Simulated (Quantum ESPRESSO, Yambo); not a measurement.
# AlN (honeycomb monolayer): G0W0 with Yambo, start to end, part 3 of 3

Aim: the G0W0 gap of AlN (honeycomb monolayer) on PBE, step by step.

Quantum ESPRESSO 7.5 and Yambo 5.3.0; PBE and many-body steps on it, plane waves. Known limits of the many-body steps: not at the basis limit.

So far. Step 3 (Bands along the symmetry lines): The gap is 2.906 eV, as in the run before at this level. Step 4 (Empty states on the mesh, 9×9×1 mesh, 314 bands): On this mesh the gap is 2.906 eV.

### Step 6. Screening and self-energy, 9×9×1 mesh, 148 bands, screening to 176.9 eV

Now the one-shot GW correction: screening in the RPA, then the self-energy of the levels asked for.

This step: G0W0 on PBE, plane waves, norm-conserving pseudopotentials.

gw2.in

```
HF_and_locXC
gw0
dyson
ppa
em1d
rim_cut
rim_w
RandQpts= 3000000
RandGvec= 100 RL
CUTGeo= "slab z"
RandGvecW= 9 RL
EXXRLvcs= 72 Ry
VXCRLvcs= 288 Ry
Chimod= "HARTREE"
% BndsRnXp
 1 | 148 |
%
NGsBlkXp= 13 Ry
% LongDrXp
 1 | 1 | 0 |
%
% GbndRnge
 1 | 148 |
%
DysSolver= "n"
ExtendOut
PPAPntXp= 27.21138 eV
% QPkrange
 12 | 12 | 3 | 6 |
 1 | 1 | 3 | 6 |
%
```

On the command line:

```console
> OMP_NUM_THREADS=1 mpirun -n 4 yambo -F gw2.in -J gw2 -C gw2 > gw2.log
```

What it wrote:

```text
 Yambo, version 5.3.0

 [02] CORE Variables Setup
 =========================

  [... cell, symmetries and grids as in the set-up ...]

  [02.05] Energies & Occupations
  ==============================

  [X] === General ===
  [X] Electronic Temperature                        :  0.000000  0.000000 [eV K]
  [X] Bosonic    Temperature                        :  0.000000  0.000000 [eV K]
  [X] Finite Temperature mode                       : no
  [X] El. density                                   :  0.67464E+23 [cm-3]
  [X] Fermi Level                                   : -3.132387 [eV]

  [X] === Gaps and Widths ===
  [X] Conduction Band Min                           :  2.906104 [eV]
  [X] Valence Band Max                              :  0.000000 [eV]
  [X] Filled Bands                                  :   4
  [X] Empty Bands                                   :    5  314
  [X] Direct Gap                                    :  3.616069 [eV]
  [X] Direct Gap localized at k                     :  1
  [X] Indirect Gap                                  :  2.906104 [eV]
  [X] Indirect Gap between kpts                     :  12   1
  [X] Last valence band width                       :  1.189183 [eV]
  [X] 1st conduction band width                     :  3.103940 [eV]

 [03] Transferred momenta grid and indexing
 ==========================================

 IBZ Q-points                                      :  12
 BZ  Q-points                                      :   81

 K/Q-points units:
 rlu = crystal or reduced units; cc = cartesian coordinates; iku = interal k-units

 Q [ 1]         [rlu]:  0.000000  0.000000  0.000000
 Q [ 2]         [rlu]:  0.63752E-17  0.11111       0.0000
 Q [ 3]         [rlu]:  0.12750E-16  0.22222       0.0000
 Q [ 4]         [rlu]:  0.19126E-16  0.33333       0.0000
 Q [ 5]         [rlu]:  0.25501E-16  0.44444       0.0000
 Q [ 6]         [rlu]:  0.111111  0.111111  0.000000
 Q [ 7]         [rlu]:  0.111111  0.222222  0.000000
 Q [ 8]         [rlu]:  0.111111  0.333333  0.000000
 Q [ 9]         [rlu]:  0.111111  0.444444  0.000000
 Q [10]         [rlu]:  0.222222  0.222222  0.000000
 Q [11]         [rlu]:  0.222222  0.333333  0.000000
 Q [12]         [rlu]:  0.333333  0.333333  0.000000

 [04] Coloumb potential Random Integration (RIM)
 ===============================================

 Performing RIM of v_slab

  [04.01] RIM initialization
  ==========================

  * Diagonal components only detected *

  8 x (sBL volume)        :  0.030615 [a.u.]
  sBZ random points       :  3000000
  Points outside the sBZ  :  24000829
  RL volume               :  0.309975 [a.u.]
  Integrated volume       :  0.309965 [a.u.]

  [04.02] RIM integrals
  =====================

  Gamma point sphere radius             :  0.032028 [a.u.]
  Points outside the sphere             :  2398884
  [Int_sBZ(q=0) 1/q^2]*(Vol_sBZ)^(-1/3) =:  7.268444
                                 should be <:  7.795600

  Summary of Coulomb integrals for non-metallic bands |Q|[au] RIM/Bare

  Q [1] 0.100000E-4 0.932378 * Q [2] 0.136405 0.909056
  Q [6] 0.236260 0.992058 * Q [3] 0.272809 1.002035
  Q [7] 0.360893 1.010014 * Q [4] 0.409214 1.010368
  Q [10] 0.472520 1.009377 * Q [8] 0.491814 1.009017
  Q [5] 0.545619 1.007894 * Q [11] 0.594574 1.006869
  Q [9] 0.625085 1.006330 * Q [12] 0.708779 1.005013
  Non-periodic chartesian directions : none
  Optical renormalization            :  26.45617 [au]
  Polarizability dimension           : length

 [05] Coloumb potential CutOffslab
 =================================

 Cut directionsZ
 Slab Cutoff:Z
 Symmetry test passed : yes

 [06] Dipoles
 ============

  [06.01] Setup: observables and procedures
  =========================================

 [07] Dynamic Dielectric Matrix (PPA)
 ====================================

 [WR./gw2//ndb.pp]---------------------------------------------------------------
  Brillouin Zone Q/K grids (IBZ/BZ)                :   12   81   12   81
  RL vectors                                       :  10391 [WF]
  Coulomb cutoff potential                         : slab z
  Electronic Temperature                           :  0.000000 [K]
  Bosonic    Temperature                           :  0.000000 [K]
  PPA    diel. fun.  energies                      : Perdew, Burke & Ernzerhof(X)+Perdew, Burke & Ernzerhof(C)
  wavefunctions                                    : Perdew, Burke & Ernzerhof(X)+Perdew, Burke & Ernzerhof(C)
  Global Gauge                                     : length
  X matrix size                                    :   673
  X band range                                     :    1  148
  X e/h energy range                               : -1.000000 -1.000000 [eV]
  X Time ordering                                  : R
  X Hxc Kernel                                     : HARTREE
  X Drude frequency                                :  0.000000  0.000000
  X poles                                          :  100.0000 [o/o]
  RL vectors in the sum                            :  10391
  [r,Vnl] included                                 : yes
  Field direction                                  :  0.707107E-5  0.707107E-5   0.00000
  BZ energy Double Grid                            : no
  BZ energy DbGd points                            : 0
  BZ Q point size factor                           : -1.000000
  X Optical Averaged directions                    : none

 [08] Local Exchange-Correlation + Non-Local Fock
 ================================================

 [VXC] Plane waves :   65915
 [EXS] Plane waves :   8177

 QP @ state[ 1 ] K range:  1  1
 QP @ state[ 1 ] b range:   3   6
 QP @ state[ 2 ] K range:  12  12
 QP @ state[ 2 ] b range:   3   6

 [xc] Functional : Perdew, Burke & Ernzerhof(X)+Perdew, Burke & Ernzerhof(C)
 [xc] LIBXC used to calculate xc functional
  PP Number of Atomic Species                      :  2
  NLCC RL compoments                               :   65915
  PP Number of Atomic Species                      :  2
  NLCC RL compoments                               :   65915

 [xc] E_xc :  -3.385774 [Ha]
      E_xc :  -6.771548 [Ry]

  Local XC kind (lXC) : Perdew, Burke & Ernzerhof(X)+Perdew, Burke & Ernzerhof(C)
  Non-Local XC kind (nlXC) : Hartree-Fock

  Corrections @ K [1] :  [eV]
 <3|nlXC|3> = -21.16154 -0.30383E-17 <3|lXC|3> = -16.86432 -0.30157E-31
 <4|nlXC|4> = -21.16154  0.12442E-16 <4|lXC|4> = -16.86432 -0.37763E-15
 <5|nlXC|5> = -3.617377  0.37580E-18 <5|lXC|5> = -6.791517  0.46480E-25
 <6|nlXC|6> = -2.004466  0.95266E-19 <6|lXC|6> = -4.026277 -0.20985E-26

  Corrections @ K [12] :  [eV]
 <3|nlXC|3> = -19.21589  0.19336E-17 <3|lXC|3> = -13.87665  0.20283E-16
 <4|nlXC|4> = -19.02892 -0.37783E-17 <4|lXC|4> = -15.13151 -0.88508E-16
 <5|nlXC|5> = -2.617808 -0.86495E-18 <5|lXC|5> = -6.808150 -0.33043E-15
 <6|nlXC|6> = -4.391574  0.20400E-18 <6|lXC|6> = -9.321173  0.18882E-15

  [08.01] Hartree-Fock occupations report
  =======================================

  [Hartree-Fock] === General ===
  [Hartree-Fock] Electronic Temperature             :  0.000000  0.000000 [eV K]
  [Hartree-Fock] Bosonic    Temperature             :  0.000000  0.000000 [eV K]
  [Hartree-Fock] Finite Temperature mode            : no
  [Hartree-Fock] El. density                        :  0.67464E+23 [cm-3]
  [Hartree-Fock] Fermi Level                        : -3.132387 [eV]

  [Hartree-Fock] === Gaps and Widths ===
  [Hartree-Fock] Conduction Band Min                :  3.340844 [eV]
  [Hartree-Fock] Valence Band Max                   : -0.160079 [eV]
  [Hartree-Fock] Filled Bands                       :   4
  [Hartree-Fock] Empty Bands                        :    5  314
  [Hartree-Fock] Direct Gap                         :  4.148324 [eV]
  [Hartree-Fock] Direct Gap localized at k          :  2
  [Hartree-Fock] Indirect Gap                       :  3.500923 [eV]
  [Hartree-Fock] Indirect Gap between kpts          :  11   2
  [Hartree-Fock] Last valence band width            :  4.847107 [eV]
  [Hartree-Fock] 1st conduction band width          :  6.859542 [eV]

 [09] Dyson equation: Newton solver
 ==================================

  [09.01] RIM-W interpolation
  ===========================

  [WARNING] RIM-W works only for 2D semiconductors with slab cutoff
  Found compatible q grid: 2D
  q_min[ 1 ]:  0.11111      0.24760E-11   0.0000     [rlu]
   0.111111  0.055556  0.000000 [iku]
  q_min[ 2 ]:  0.63752E-17  0.11111       0.0000     [rlu]
   0.82050E-11  0.11111       0.0000     [iku]
  G-vectors :   9
  G-vectors loaded:   61
  Number of interpolated frequencies:  2

  Evaluating coefficients q = 0
  Evaluating coefficients q = 0

  [09.02] RIM-W integrals
  =======================

  8 x (sBL volume)        :  0.030615 [a.u.]
  sBZ random points       :  3000000
  Points outside the sBZ  :  24000829
  RL volume               :  0.309975 [a.u.]
  Integrated volume       :  0.309965 [a.u.]

  [09.03] RIM integrals
  =====================

  Comparison between head Wc = W - v averages: < Wc > [au] RIM-W/RIM

   < -Wc [Q = 1] > 0.971654E-2 0.559728E-5 * < -Wc [Q = 2] > 0.002891 0.002805
   < -Wc [Q = 3] > 0.650072E-3 0.641011E-3 * < -Wc [Q = 4] > 0.233556E-3 0.231173E-3
   < -Wc [Q = 5] > 0.107171E-3 0.106374E-3 * < -Wc [Q = 6] > 0.913871E-3 0.899976E-3
   < -Wc [Q = 7] > 0.325631E-3 0.322289E-3 * < -Wc [Q = 8] > 0.143920E-3 0.142887E-3
   < -Wc [Q = 9] > 0.739655E-4 0.735600E-4 * < -Wc [Q = 10] > 0.161800E-3 0.160749E-3
   < -Wc [Q = 11] > 0.868019E-4 0.864236E-4 * < -Wc [Q = 12] > 0.534351E-4 0.532941E-4

  Comparison between head Wc = W - v averages: < Wc > [au] RIM-W/RIM

   < -Wc [G = 1,G`=0] > 0.971654E-2 0.559728E-5 * < -Wc [G = 2,G`=0] >-0.853361E-3  0.00000
   < -Wc [G = 3,G`=0] >-0.853361E-3  0.00000 * < -Wc [G = 4,G`=0] > 0.488211E-4  0.00000
   < -Wc [G = 5,G`=0] > 0.488211E-4  0.00000 * < -Wc [G = 6,G`=0] >-0.257445E-4  0.00000
   < -Wc [G = 7,G`=0] >-0.257445E-4  0.00000 * < -Wc [G = 8,G`=0] > 0.214332E-6  0.00000
   < -Wc [G = 9,G`=0] > 0.214332E-6  0.00000

 [10] G0W0 (W PPA)
 =================

 [  GW  ] Bands range     :    1  148
 [GW/PPA] G damping       :  0.100000 [eV]

 QP @ state[ 1 ] K range:  1  1
 QP @ state[ 1 ] b range:   3   6
 QP @ state[ 2 ] K range:  12  12
 QP @ state[ 2 ] b range:   3   6

  Sc/G bands                                       :    1  148
  Sc/G damping                                     :  0.100000 ev
  Sc bands terminator                              : no
  Sx RL components                                 :   8177

  QP @ state[ 1 ] K range                          :  1  1
  QP @ state[ 1 ] b range                          :   3   6
  QP @ state[ 2 ] K range                          :  12  12
  QP @ state[ 2 ] b range                          :   3   6
  GF energies kind                                 : Perdew, Burke & Ernzerhof(X)+Perdew, Burke & Ernzerhof(C)
  GF WF`s kind                                     : Perdew, Burke & Ernzerhof(X)+Perdew, Burke & Ernzerhof(C)
  Xs energies kind                                 : Perdew, Burke & Ernzerhof(X)+Perdew, Burke & Ernzerhof(C)
  Xs WF`s kind                                     : Perdew, Burke & Ernzerhof(X)+Perdew, Burke & Ernzerhof(C)

 [14] Game Over & Game summary
```

This step gave:

```yaml
g0w0_gap_on_the_points_computed: 5.207 eV
starting_gap_on_the_mesh: 2.906 eV
k_of_the_valence_top: 0.3333, 0.3333, 0
k_of_the_conduction_bottom: 0, 0, 0
least_direct_g0w0_gap_on_the_computed_points: 5.820 eV
z_at_the_valence_top: 0.7869
z_at_the_conduction_bottom: 0.8654
```

The gap on the mesh goes from 2.91 eV to 5.21 eV, a correction of +2.30 eV.

Limits: finite bands, cutoff and mesh. v1 is the top filled band, c1 the lowest empty one. The levels before and after the correction (eV, zero at the valence-band top of each column):

|  | conduction bottom | valence top |
| --- | --- | --- |
| Kohn-Sham | 2.91 | 0.00 |
| G0W0 | 5.21 | 0.00 |

|  | level | energy (eV) |
| --- | --- | --- |
| Kohn-Sham | Γ v2-v1 | -0.710 |
| Kohn-Sham | Γ c1 | 2.906 |
| Kohn-Sham | Γ c2 | 4.981 |
| Kohn-Sham | (0.333 0.333 0) v2 | -3.607 |
| Kohn-Sham | (0.333 0.333 0) v1 | 0.000 |
| Kohn-Sham | (0.333 0.333 0) c1 | 6.010 |
| Kohn-Sham | (0.333 0.333 0) c2 | 8.076 |
| G0W0 | Γ v2-v1 | -0.613 |
| G0W0 | Γ c1 | 5.207 |
| G0W0 | Γ c2 | 7.067 |
| G0W0 | (0.333 0.333 0) v2 | -4.088 |
| G0W0 | (0.333 0.333 0) v1 | 0.000 |
| G0W0 | (0.333 0.333 0) c1 | 8.350 |
| G0W0 | (0.333 0.333 0) c2 | 10.882 |

### Step 7. Where the time went

Times are wall times on the hardware named with each run, good to a factor of about two.

| step | time | memory (GiB) |
| --- | --- | --- |
| ground state | 8.1 s | 0.37 |
| bands along the symmetry lines | 4.8 s | 0.27 |
| empty states on the mesh | 99 s | 1.1 |

### Step 8. Summary of results

```
PBE gap              : 2.91 eV, indirect
G0W0 gap on the mesh : 5.21 eV
GW settings          : 9×9×1 mesh, 148 bands, screening to 176.9 eV, Godby-Needs plasmon pole
known limits         : not at the basis limit
```

**Reading.** G0W0 moves the gap on the mesh from 2.91 eV to 5.21 eV (+2.30 eV), with Z of 0.79 and 0.87 at the edges. Only 2 of the mesh's irreducible points were corrected, so a valley elsewhere could overtake. The dearest step here is «screening and self-energy». Bands and cutoff are finite, so the gap is not at the basis limit. The miss can reach some tenths of an eV and take either sign; the mesh is an error of its own. In the G0W0 run levels were corrected at 2 k points alone, so a gap called «on the mesh» is the least over those, and an edge elsewhere would be missed.

[Paths, hosts, dates, memory and timing lines, banners, echoed tables and standing remarks are left out of the program output.]

[Logs are printed without paths, hosts, clocks, repeated set-up lines and the standing remarks that a program may print on its own settings, such as how far it seeks lower states.]

[Runs of the session that timed out or met a known fault of the program may be left out.]

[Hosts, paths, dates, database ids (printed as entryN), source tags and the programs' standing remarks are cut or masked in the printed files.]
